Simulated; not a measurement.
# Phonons of CaInGe in the AlB2 type

The plan: relax CaInGe in the AlB2 type, check its phonons, and, if the lattice is stable, compute its Eliashberg function and ρ(T).

Program: an electronic-structure code. Level of theory: DFT PBEsol, scalar-relativistic, plane waves, PAW; PAW set soft_1. Results are calculated unless marked as measured.

The structure was built from a prototype and need not be the compound's stable phase.

## 1. The structure

The structure is hexagonal, space group P-6m2 (No. 187). The conventional cell has a = 4.662 Å, b = 4.662 Å, c = 4.895 Å, α = 90.00°, β = 90.00°, γ = 120.00°. Nearest to Ca lie 6 In at 3.64 Å and 6 Ge at 3.64 Å. Nearest to Ge lie 3 In at 2.69 Å and 6 Ca at 3.64 Å. Nearest to In lie 3 Ge at 2.69 Å and 6 Ca at 3.64 Å. Farther neighbours are not listed.

Coordinates:

```cif
data_structure
_symmetry_space_group_name_H-M 'P-6m2'
_symmetry_Int_Tables_number 187
_cell_length_a 4.6620
_cell_length_b 4.6620
_cell_length_c 4.8951
_cell_angle_alpha 90.000
_cell_angle_beta 90.000
_cell_angle_gamma 120.000
_cell_volume 92.14
loop_
_atom_site_label
_atom_site_type_symbol
_atom_site_symmetry_multiplicity
_atom_site_Wyckoff_symbol
_atom_site_fract_x
_atom_site_fract_y
_atom_site_fract_z
_atom_site_occupancy
Ca1 Ca 1 a 0.00000 0.00000 0.00000 1
Ge1 Ge 1 d 0.33333 0.66667 0.50000 1
In1 In 1 f 0.66667 0.33333 0.50000 1
```

## 2. Relaxing cell and atoms

The structure is brought to rest under this functional.

input.yaml

```yaml
crystal:
  lattice:
    - [4.66196, 0.0, 0.0]
    - [-2.33098, 4.03738, 0.0]
    - [0.0, 0.0, 4.89506]
  atoms:
    - { symbol: Ca, position: [0.0, 0.0, 0.0] }
    - { symbol: Ge, position: [0.33333333, 0.66666667, 0.5] }
    - { symbol: In, position: [0.66666667, 0.33333333, 0.5] }
kpoints:
  mp_grid: { grid: [9, 9, 6] }
hamiltonian:
  xc: pbesol
  pseudopotentials: { kind: paw, paw: { folder: soft_1 }, xc_functional: pbe }
scf:
  occupations: { method: gaussian, width: 0.1 }
output:
  forces: true
  stress: true
  eigenvalues: true
relax:
  adjacent_minimum: "off"
  f_tol: 0.005
  max_steps: 80
  cell: { stress_tol: 0.05 }
```

On the command line:

```console
> dft run input.yaml --threads 4 --pin off --max-ram 12288MiB --backend cpu --events-out ev --progress --plain --runs-dir out
```

Numbers of over 12 decimals in the logs are rounded to 6 here.

Log:

```text
Engine: dft, aarch64-unknown-linux-gnu
Pseudopotentials: kind: paw
Pseudopotential: Ca, paw, valence charge 10, recommended cutoff 420 eV (normal), soft_1/Ca.paw
Pseudopotential: Ge, paw, valence charge 14, recommended cutoff 420 eV (normal), soft_1/Ge.paw
Pseudopotential: In, paw, valence charge 13, recommended cutoff 420 eV (normal), soft_1/In.paw
Functional definition: PBEsol
  exchange = pbesol_x
  correlation = pbesol_c
Crystal: 3 atoms, lattice volume = 92.135 Å³
Basis set: ecut = 420 eV, 1823 PW (Γ), exchange–correlation on 64×64×72 points (8 copies of the dense FFT grid, shifted against one another)
Bands: 23, of which v1, the nominal top of the filled ones, is band 19 counted from 1 (18 counted from 0)
Symmetry: 12 space group operations
Space group: P-6m2 (ITA 187), of the structure as read, at distance tolerance 4.5e-5 Å
k-points: 48 of 486 (time reversal used)
Non-local potential: Ca, projectors of the file, l = 0: 3, l = 1: 2, l = 2: 2
Non-local potential: Ge, projectors of the file, l = 0: 2, l = 1: 2, l = 2: 3, l = 3: 1
Non-local potential: In, projectors of the file, l = 0: 2, l = 1: 2, l = 2: 2, l = 3: 1
PAW form: soft (Blöchl's): semilocal exchange-correlation on the pseudo side does not see the compensation charge
PAW frozen core: Ca, regenerated for the run's functional, and the local potential with it (the file was generated under x = pbe(κ = 0.804, μ = 0.219515), c = pbe(β = 0.066725))
PAW frozen core: Ge, regenerated for the run's functional, and the local potential with it (the file was generated under x = pbe(κ = 0.804, μ = 0.219515), c = pbe(β = 0.066725))
PAW frozen core: In, regenerated for the run's functional, and the local potential with it (the file was generated under x = pbe(κ = 0.804, μ = 0.219515), c = pbe(β = 0.066725))
PAW one-centre angular grid: Ca, 110 points (default); XC on 64 Gauss nodes
PAW one-centre angular grid: Ge, 590 points (default); XC on 64 Gauss nodes
PAW one-centre angular grid: In, 590 points (default); XC on 64 Gauss nodes
Initial density: superposition of atomic densities (chi_scale 0.1, normalization cell, long waves kept (reshape's long-wave potential 0.00 eV rms))
Initial wavefunctions: pseudopotential atomic-orbital guess
Functional: x = pbesol(κ = 0.804, μ = 0.123457), c = pbesol(β = 0.046)
SCF iter   1: F=—  HF=-11574.195475 eV  |F-HF|=—  |Δ(HF+E_count)|=         —  Δρ=3.60e-2  dr2=2.35e0  ethr=3.10e-3  ⟨swp⟩=7.2  Hψ=5626  notcnv=0
preconditioner: auto → Kerker (q_TF=auto, 2.343 Å⁻¹)  [metal: Δε(μ)=0.024 eV  Ē_g=10.050 eV  σ=0.100 eV  W_gap=0.13  n_scr=20 (ndim 8)  ℏωp=16.9 eV  f_vac=0.000  D(μ)=1.54/eV (n_scr^D=8)]
SCF iter   2: F=—  HF=-11573.600456 eV  |F-HF|=—  |Δ(HF+E_count)|=   5.95e-1  Δρ=1.67e-2  dr2=4.48e-1  ethr=3.10e-3  ⟨swp⟩=3.1  Hψ=2745  notcnv=0  defer=4
SCF iter   3: F=—  HF=-11573.494340 eV  |F-HF|=—  |Δ(HF+E_count)|=   1.06e-1  Δρ=6.49e-3  dr2=5.45e-2  ethr=1.21e-3  ⟨swp⟩=4.1  Hψ=2449  notcnv=0  defer=4
SCF iter   4: F=—  HF=-11573.481998 eV  |F-HF|=—  |Δ(HF+E_count)|=   1.23e-2  Δρ=2.05e-3  dr2=5.41e-3  ethr=1.47e-4  ⟨swp⟩=2.2  Hψ=2188  notcnv=0  defer=4
SCF iter   5: F=—  HF=-11573.481314 eV  |F-HF|=—  |Δ(HF+E_count)|=   6.83e-4  Δρ=7.26e-4  dr2=8.14e-4  ethr=1.46e-5  ⟨swp⟩=2.1  Hψ=2129  notcnv=0  defer=4
SCF iter   6: F=—  HF=-11573.481203 eV  |F-HF|=—  |Δ(HF+E_count)|=   1.12e-4  Δρ=1.82e-4  dr2=5.95e-5  ethr=2.20e-6  ⟨swp⟩=2.1  Hψ=1386  notcnv=0  defer=4
SCF iter   7: F=—  HF=-11573.481202 eV  |F-HF|=—  |Δ(HF+E_count)|=   6.37e-7  Δρ=5.71e-5  dr2=6.32e-6  ethr=1.61e-7  ⟨swp⟩=2.0  Hψ=1732  notcnv=0  defer=4
SCF iter   8: F=—  HF=-11573.481201 eV  |F-HF|=—  |Δ(HF+E_count)|=   5.57e-7  Δρ=1.37e-5  dr2=3.54e-7  ethr=1.71e-8  ⟨swp⟩=2.0  Hψ=1919  notcnv=0  defer=4
SCF iter   9: F=-11573.481201 eV  HF=-11573.481201 eV  |F-HF|=1.39e-8  |Δ(HF+E_count)|=   3.60e-8  Δρ=4.54e-6  dr2=3.94e-8  ethr=2.70e-10  ⟨swp⟩=7.7  Hψ=5626  notcnv=0
SCF 1 converged in 9 iterations: F = -11573.481201 eV  dr2 = 3.94e-8
  greatest PAW one-centre occupation: 0.998 electrons in one spin orbital (limit 2), on the Ge atom at site 1 (counted from 0), in its partial waves of l = 2
relax step   1: F+E_penalty+E_count = -11573.48120132 eV  Δ(F+E_penalty+E_count) = +0.000e0 eV  max|allowed force component| = 6.977e-17 eV/Å  Δτ_max = 0.0000 Å  P = -5.065 GPa  Ω = 92.135 Å³  (9 SCF iters, dr2 threshold 1.00e-7 eV, accepted)
Crystal: 3 atoms, lattice volume = 82.637 Å³
Basis set: ecut = 420 eV, 1617 PW (Γ), exchange–correlation on 64×64×72 points (8 copies of the dense FFT grid, shifted against one another)
Initial density: handed on by an earlier stage of this run
Initial wavefunctions: those handed on with the density
iter 1 solved again at ethr=1.62e-4 eV; its pass at ethr=3.10e-3 eV (dr2=6.00e-2 eV) is discarded
SCF iter   1: F=—  HF=-11573.747281 eV  |F-HF|=—  |Δ(HF+E_count)|=         —  Δρ=5.11e-3  dr2=6.12e-2  ethr=1.62e-4  ⟨swp⟩=1.0  Hψ=6322  notcnv=0
preconditioner: auto → Kerker (q_TF=auto, 2.386 Å⁻¹)  [metal: Δε(μ)=0.054 eV  Ē_g=11.776 eV  σ=0.100 eV  W_gap=0.29  n_scr=20 (ndim 8)  ℏωp=17.8 eV  f_vac=0.000  D(μ)=1.56/eV (n_scr^D=8)]
SCF iter   2: F=—  HF=-11573.734563 eV  |F-HF|=—  |Δ(HF+E_count)|=   1.27e-2  Δρ=3.14e-3  dr2=2.31e-2  ethr=1.62e-4  ⟨swp⟩=2.0  Hψ=1386  notcnv=0
SCF iter   3: F=—  HF=-11573.728067 eV  |F-HF|=—  |Δ(HF+E_count)|=   6.50e-3  Δρ=9.74e-4  dr2=1.96e-3  ethr=6.25e-5  ⟨swp⟩=3.0  Hψ=2107  notcnv=0
SCF iter   4: F=—  HF=-11573.727169 eV  |F-HF|=—  |Δ(HF+E_count)|=   8.98e-4  Δρ=3.75e-4  dr2=2.46e-4  ethr=5.29e-6  ⟨swp⟩=2.0  Hψ=1968  notcnv=0
SCF iter   5: F=—  HF=-11573.727095 eV  |F-HF|=—  |Δ(HF+E_count)|=   7.39e-5  Δρ=1.68e-4  dr2=3.40e-5  ethr=6.65e-7  ⟨swp⟩=2.0  Hψ=1948  notcnv=0
SCF iter   6: F=—  HF=-11573.727094 eV  |F-HF|=—  |Δ(HF+E_count)|=   1.31e-6  Δρ=3.72e-5  dr2=1.80e-6  ethr=9.19e-8  ⟨swp⟩=2.0  Hψ=1309  notcnv=0
SCF iter   7: F=-11573.727094 eV  HF=-11573.727094 eV  |F-HF|=6.47e-8  |Δ(HF+E_count)|=   1.18e-7  Δρ=1.08e-5  dr2=1.86e-7  ethr=8.11e-10  ⟨swp⟩=6.0  Hψ=5218  notcnv=0
SCF 2 converged in 7 iterations: F = -11573.727094 eV  dr2 = 1.86e-7
relax step   2: F+E_penalty+E_count = -11573.72709379 eV  Δ(F+E_penalty+E_count) = -2.459e-1 eV  max|allowed force component| = 6.245e-17 eV/Å  Δτ_max = 0.0000 Å  P = -2.596 GPa  Ω = 82.637 Å³  energy of the carried Pulay correction = +6.533e-4 eV  (7 SCF iters, dr2 threshold 3.00e-7 eV, accepted)
Crystal: 3 atoms, lattice volume = 76.317 Å³
Basis set: ecut = 420 eV, 1509 PW (Γ), exchange–correlation on 64×64×72 points (8 copies of the dense FFT grid, shifted against one another)
iter 1 solved again at ethr=8.78e-5 eV; its pass at ethr=3.10e-3 eV (dr2=3.25e-2 eV) is discarded
SCF iter   1: F=—  HF=-11573.818014 eV  |F-HF|=—  |Δ(HF+E_count)|=         —  Δρ=3.94e-3  dr2=3.34e-2  ethr=8.78e-5  ⟨swp⟩=1.0  Hψ=6316  notcnv=0
preconditioner: auto → Kerker (q_TF=auto, 2.418 Å⁻¹)  [metal: Δε(μ)=0.058 eV  Ē_g=18.502 eV  σ=0.100 eV  W_gap=0.32  n_scr=20 (ndim 8)  ℏωp=25.1 eV  f_vac=0.000  D(μ)=1.47/eV (n_scr^D=8)]
SCF iter   2: F=—  HF=-11573.810874 eV  |F-HF|=—  |Δ(HF+E_count)|=   7.14e-3  Δρ=2.46e-3  dr2=1.31e-2  ethr=8.78e-5  ⟨swp⟩=2.0  Hψ=1347  notcnv=0
SCF iter   3: F=—  HF=-11573.806723 eV  |F-HF|=—  |Δ(HF+E_count)|=   4.15e-3  Δρ=7.51e-4  dr2=1.06e-3  ethr=3.54e-5  ⟨swp⟩=2.7  Hψ=1836  notcnv=0
SCF iter   4: F=—  HF=-11573.806225 eV  |F-HF|=—  |Δ(HF+E_count)|=   4.98e-4  Δρ=2.95e-4  dr2=1.39e-4  ethr=2.87e-6  ⟨swp⟩=2.0  Hψ=1951  notcnv=0
SCF iter   5: F=—  HF=-11573.806181 eV  |F-HF|=—  |Δ(HF+E_count)|=   4.40e-5  Δρ=1.30e-4  dr2=2.09e-5  ethr=3.75e-7  ⟨swp⟩=2.0  Hψ=1948  notcnv=0
SCF iter   6: F=—  HF=-11573.806179 eV  |F-HF|=—  |Δ(HF+E_count)|=   2.32e-6  Δρ=3.05e-5  dr2=1.35e-6  ethr=5.64e-8  ⟨swp⟩=2.0  Hψ=1309  notcnv=0
SCF iter   7: F=-11573.806178 eV  HF=-11573.806178 eV  |F-HF|=6.43e-8  |Δ(HF+E_count)|=   1.11e-7  Δρ=1.04e-5  dr2=1.67e-7  ethr=8.11e-10  ⟨swp⟩=5.8  Hψ=4979  notcnv=0
SCF 3 converged in 7 iterations: F = -11573.806178 eV  dr2 = 1.67e-7
relax step   3: F+E_penalty+E_count = -11573.80617839 eV  Δ(F+E_penalty+E_count) = -7.908e-2 eV  max|allowed force component| = 1.503e-16 eV/Å  Δτ_max = 0.0000 Å  P = -0.111 GPa  Ω = 76.317 Å³  energy of the carried Pulay correction = +1.126e-3 eV  (7 SCF iters, dr2 threshold 3.00e-7 eV, accepted)
[...]
relax step   4: F+E_penalty+E_count = -11573.81165167 eV  Δ(F+E_penalty+E_count) = -5.473e-3 eV  max|allowed force component| = 8.250e-17 eV/Å  Δτ_max = 0.0000 Å  P = +0.020 GPa  Ω = 75.014 Å³  energy of the carried Pulay correction = +1.225e-3 eV  (6 SCF iters, dr2 threshold 3.00e-7 eV, accepted)
[...]
relax step   5: F+E_penalty+E_count = -11573.81281369 eV  Δ(F+E_penalty+E_count) = -1.162e-3 eV  max|allowed force component| = 1.110e-16 eV/Å  Δτ_max = 0.0000 Å  P = -0.014 GPa  Ω = 75.383 Å³  energy of the carried Pulay correction = +1.197e-3 eV  (5 SCF iters, dr2 threshold 3.00e-7 eV, accepted)
Basis set: ecut = 420 eV, 1485 PW (Γ), exchange–correlation on 60×60×60 points (8 copies of the dense FFT grid, shifted against one another)
Initial wavefunctions: pseudopotential atomic-orbital guess (no wavefunctions were taken with the density)
iter 1 solved again at ethr=1.63e-7 eV; its pass at ethr=3.10e-3 eV (dr2=6.01e-5 eV) is discarded
SCF iter   1: F=—  HF=-11573.811971 eV  |F-HF|=—  |Δ(HF+E_count)|=         —  Δρ=9.66e-5  dr2=1.33e-6  ethr=1.63e-7  ⟨swp⟩=3.0  Hψ=8410  notcnv=0
preconditioner: auto → Kerker (q_TF=auto, 2.423 Å⁻¹)  [metal: Δε(μ)=0.018 eV  Ē_g=18.651 eV  σ=0.100 eV  W_gap=0.10  n_scr=20 (ndim 8)  ℏωp=25.3 eV  f_vac=0.000  D(μ)=1.37/eV (n_scr^D=8)]
SCF iter   2: F=—  HF=-11573.811965 eV  |F-HF|=—  |Δ(HF+E_count)|=   5.77e-6  Δρ=5.74e-5  dr2=7.80e-7  ethr=3.59e-9  ⟨swp⟩=2.0  Hψ=1914  notcnv=0
SCF iter   3: F=—  HF=-11573.811966 eV  |F-HF|=—  |Δ(HF+E_count)|=   2.66e-7  Δρ=1.88e-5  dr2=1.17e-7  ethr=2.11e-9  ⟨swp⟩=2.1  Hψ=1897  notcnv=0
SCF iter   4: F=—  HF=-11573.811965 eV  |F-HF|=—  |Δ(HF+E_count)|=   3.37e-8  Δρ=3.58e-6  dr2=9.93e-9  ethr=3.17e-10  ⟨swp⟩=2.0  Hψ=1895  notcnv=0
SCF iter   5: F=—  HF=-11573.811965 eV  |F-HF|=—  |Δ(HF+E_count)|=   1.38e-9  Δρ=1.47e-6  dr2=1.99e-9  ethr=2.68e-11  ⟨swp⟩=2.0  Hψ=1935  notcnv=0
SCF iter   6: F=—  HF=-11573.811965 eV  |F-HF|=—  |Δ(HF+E_count)|=  6.00e-10  Δρ=3.79e-7  dr2=2.14e-10  ethr=5.37e-12  ⟨swp⟩=2.0  Hψ=1911  notcnv=0
SCF iter   7: F=-11573.811965 eV  HF=-11573.811965 eV  |F-HF|=9.09e-12  |Δ(HF+E_count)|=  1.09e-11  Δρ=1.08e-7  dr2=1.84e-11  ethr=1.00e-12  ⟨swp⟩=4.4  Hψ=5118  notcnv=0
SCF 6 converged in 7 iterations: F = -11573.811965 eV  dr2 = 1.84e-11
relax step   6: F+E_penalty+E_count = -11573.81196549 eV  Δ(F+E_penalty+E_count) = +8.482e-4 eV  max|allowed force component| = 1.095e-16 eV/Å  Δτ_max = 0.0000 Å  P = -0.020 GPa  Ω = 75.383 Å³  stress off target by 2.00e-2 GPa  SCF on the basis re-selected at this cell (its energy is not comparable with the rows above)  (7 SCF iters)
basis re-selected at this cell: Δ(F+E_penalty+E_count) = +8.482e-4 eV, ΔP = -0.006 GPa vs the last step (what re-selecting the basis moved, of the pressure what is left beyond the Pulay correction that the steps carried, after the strain that the cell walked since its last selection, with what the two solves' SCF thresholds leave and, on support functions, any second-order correction that the steps lacked; it is no measure of the basis error at this ecutwfc). The dense FFT grid was sized anew with the basis: this SCF ran on 30×30×30 points, the steps before it on 32×32×36, so part of this shift can come from that change (see relax.cell in the input reference). [rest of the remark cut]
SCF converged after 7 iterations
Free energy (F): -11573.811965 eV
Harris-Foulkes:  -11573.811965 eV  (|F-HF|=9.09e-12)
Internal energy: -11573.805140 eV  (E = F + TS)
E sigma→0 (E₀):  -11573.808553 eV
Entropy (-TS):   -0.006826 eV (-2.275 meV/atom)
Fermi energy:    9.287500 eV
--- Per-component energies (eV) ---
  E_band       = -308.776710
  E_kinetic    = 567.137579
  E_local      = -4132.239732  (includes V_loc(G=0)·N_el)
  E_nonlocal   = 637.270632
  E_hartree    = 1786.531150
  E_xc         = -340.475022
  E_vxc        = -314.206120  (∫ρ·V_xc dr)
  E_paw        = -6952.877010  (= ΣΔE_a)
  E_vpaw       = -639.801393  (= ΣTr[D̂ρ^β])
  E_aug_tail   = 0.000151  (compensation charges beyond the density's cutoff)
  E_ewald      = -3140.425524
  E_core_change = 1.272636  (= ΣΔE_core)
  E_smearing   = -0.006826  (= −TS)
  E_closure    = -0.000000  (closes the sum)
  Σ components = -11573.811965   (vs F -11573.811965, Δ=0.00e0)
--- Forces (eV/Å), atoms counted from 1 ---
  atom   1  Ca    -0.00000000    -0.00000000     0.00000000
  atom   2  Ge    -0.00000000    -0.00000000     0.00000000
  atom   3  In     0.00000000     0.00000000    -0.00000000
  max |Σ_I F_I| component: 6.01e-17 eV/Å
--- Stress (GPa, compression-positive) ---
       -0.020018       0.000000       0.000000
        0.000000      -0.020018       0.000000
        0.000000       0.000000      -0.018879
  P = ⅓ Tr σ = -0.0196 GPa (-0.196 kbar)
--- Band table (eV; the first three rows and the last of 48) ---
  k-point 0: bands = [... 15 lower, 7.8470, 7.8470, 7.9532, 8.0571, 9.8837, 11.6570, 11.6570, 12.4291]
  k-point 1: bands = [... 15 lower, 6.7320, 7.9914, 7.9914, 8.2855, 10.8112, 11.0262, 11.0262, 12.8668]
  k-point 2: bands = [... 15 lower, 5.3722, 8.3381, 8.3381, 8.6368, 10.4846, 10.4846, 11.9129, 12.0082]
  k-point 47: bands = [... 15 lower, 2.9192, 5.4882, 7.2834, 7.8197, 11.2595, 12.0979, 12.7109, 13.1606]
--- Relaxed structure (5 steps of the walk, 5 accepted, 1 SCFs on fresh bases) ---
  F+E_penalty+E_count = -11573.81196549 eV   max|allowed force component| = 1.095e-16 eV/Å   (the final SCF, on the basis selected at the relaxed cell)
  cell:  # Å, volume = 75.3831 Å³
    - [4.485610, 0, 0.0]
    - [-2.242805, 3.884652, 0.0]
    - [0.0, 0.0, 4.326136]
  atoms:
    - { symbol: Ca, position: [0, 0, 0.0] }
    - { symbol: Ge, position: [0.333333, 0.666667, 0.500000] }
    - { symbol: In, position: [0.666667, 0.333333, 0.500000] }
```

Wall time 19 s (4 threads of Arm Neoverse V2, shared host); peak memory 0.51 GiB; 71 s of CPU time.

The steps of the relaxation:

```csv
step,energy less that of the first step (eV),largest force component (eV/Å),pressure (GPa),volume (Å³)
1,0.0000,0.0000,-5.06,92.14
2,-0.2459,0.0000,-2.60,82.64
3,-0.3250,0.0000,-0.11,76.32
4,-0.3305,0.0000,0.02,75.01
5,-0.3316,0.0000,-0.01,75.38
6*,-0.3308,0.0000,-0.02,75.38
```

Relaxation steps marked * repeat the geometry before them on a plane-wave basis chosen anew for their cell, so energy and pressure can jump there.

Forces are held to the 12 operations that the run works with; a distortion that breaks them can't arise in this run.

```csv
"conventional cell, symmetrised",before,after,change
a (Å),4.662,4.486,-3.8 %
b (Å),4.662,4.486,-3.8 %
c (Å),4.895,4.326,-11.6 %
volume (Å³/atom),30.71,25.13,-18.2 %
```

Final coordinates:

```cif
data_structure
_symmetry_space_group_name_H-M 'P 1'
_symmetry_Int_Tables_number 1
_cell_length_a 4.4856
_cell_length_b 4.4856
_cell_length_c 4.3261
_cell_angle_alpha 90.000
_cell_angle_beta 90.000
_cell_angle_gamma 120.000
_cell_volume 75.38
loop_
_atom_site_label
_atom_site_type_symbol
_atom_site_fract_x
_atom_site_fract_y
_atom_site_fract_z
_atom_site_occupancy
Ca1 Ca 0.00000 0.00000 0.00000 1
Ge2 Ge 0.33333 0.66667 0.50000 1
In3 In 0.66667 0.33333 0.50000 1
```

Numbers from this step:

```yaml
pressure: -0.01964 GPa
volume_per_atom: 25.13 Å³/atom
metallic_on_mesh: yes
gap_on_the_k_mesh: 0 eV
```

The largest force is now zero by symmetry and the largest stress component 0.020 GPa.

## 3. Relaxation

The relaxation is repeated from the new cell as a check.

input.yaml, the sections that differ from step 2:

```yaml
crystal:
  lattice:
    - [4.4856096911, 0.0, 0.0]
    - [-2.2428048456, 3.884651944, 0.0]
    - [0.0, 0.0, 4.3261358344]
  atoms:
    - { symbol: Ca, position: [0.0, 0.0, 0.0] }
    - { symbol: Ge, position: [0.3333333333, 0.6666666667, 0.5] }
    - { symbol: In, position: [0.6666666667, 0.3333333333, 0.5] }
kpoints:
  mp_grid: { grid: [9, 9, 8] }
# hamiltonian, scf, output, relax: as in step 2
```

Log:

```text
[the first part of the log is left out]
  E_paw        = -6952.973889  (= ΣΔE_a)
  E_vpaw       = -639.968160  (= ΣTr[D̂ρ^β])
  E_aug_tail   = 0.000153  (compensation charges beyond the density's cutoff)
  E_ewald      = -3139.633440
  E_core_change = 1.272636  (= ΣΔE_core)
  E_smearing   = -0.006402  (= −TS)
  E_closure    = -0.000000  (closes the sum)
  Σ components = -11573.814556   (vs F -11573.814556, Δ=0.00e0)
[...]
--- Stress (GPa, compression-positive) ---
        0.027162      -0.000000       0.000000
       -0.000000       0.027162       0.000000
        0.000000       0.000000      -0.004809
  P = ⅓ Tr σ = 0.0165 GPa (0.165 kbar)
--- Band table (eV; the first three rows and the last of 60) ---
[...]
--- Relaxed structure (2 steps of the walk, 2 accepted, 1 SCFs on fresh bases) ---
[...]
cell:  # Å, volume = 75.3104 Å³
    - [4.478209, 2.8819730907081923e-11, 0.0]
    - [-2.239105, 3.878243, 0.0]
    - [0.0, 0.0, 4.336263]
  atoms:
    - { symbol: Ca, position: [0, 0, 0.0] }
    - { symbol: Ge, position: [0.333333, 0.666667, 0.500000] }
    - { symbol: In, position: [0.666667, 0.333333, 0.500000] }
```

The job ended after 9.8 s (4 threads; peak memory 0.48 GiB; 37 s of CPU time).

The steps of the relaxation:

```csv
step,energy less that of the first step (eV),largest force component (eV/Å),pressure (GPa),volume (Å³)
1,0.0000,0.0000,-0.10,75.38
2,-0.0002,0.0000,0.02,75.31
3,-0.0002,0.0000,0.02,75.31
```

The log counts 1 steps on a newly chosen plane-wave basis, not all of them marked here; energy and pressure can jump at such steps.

```csv
"conventional cell, symmetrised",before,after,change
a (Å),4.486,4.478,-0.2 %
b (Å),4.486,4.478,-0.2 %
c (Å),4.326,4.336,+0.2 %
volume (Å³/atom),25.13,25.10,-0.1 %
```

The relaxed structure:

```cif
data_structure
_symmetry_space_group_name_H-M 'P 1'
_symmetry_Int_Tables_number 1
_cell_length_a 4.4782
_cell_length_b 4.4782
_cell_length_c 4.3363
_cell_angle_alpha 90.000
_cell_angle_beta 90.000
_cell_angle_gamma 120.000
_cell_volume 75.31
loop_
_atom_site_label
_atom_site_type_symbol
_atom_site_fract_x
_atom_site_fract_y
_atom_site_fract_z
_atom_site_occupancy
Ca1 Ca 0.00000 0.00000 0.00000 1
Ge2 Ge 0.33333 0.66667 0.50000 1
In3 In 0.66667 0.33333 0.50000 1
```

This step gave:

```
pressure        : 0.01651 GPa
volume per atom : 25.10 Å³/atom
```

The largest force is now zero by symmetry and the largest stress component 0.027 GPa.

(Continued in part 2 of 2.)

[Logs are printed without paths, hosts, clocks, repeated set-up lines and the standing remarks that a program may print on its own settings, such as how far it seeks lower states.]

[Hosts, paths, dates, database ids (printed as entryN), source tags and the programs' standing remarks are cut or masked in the printed files.]
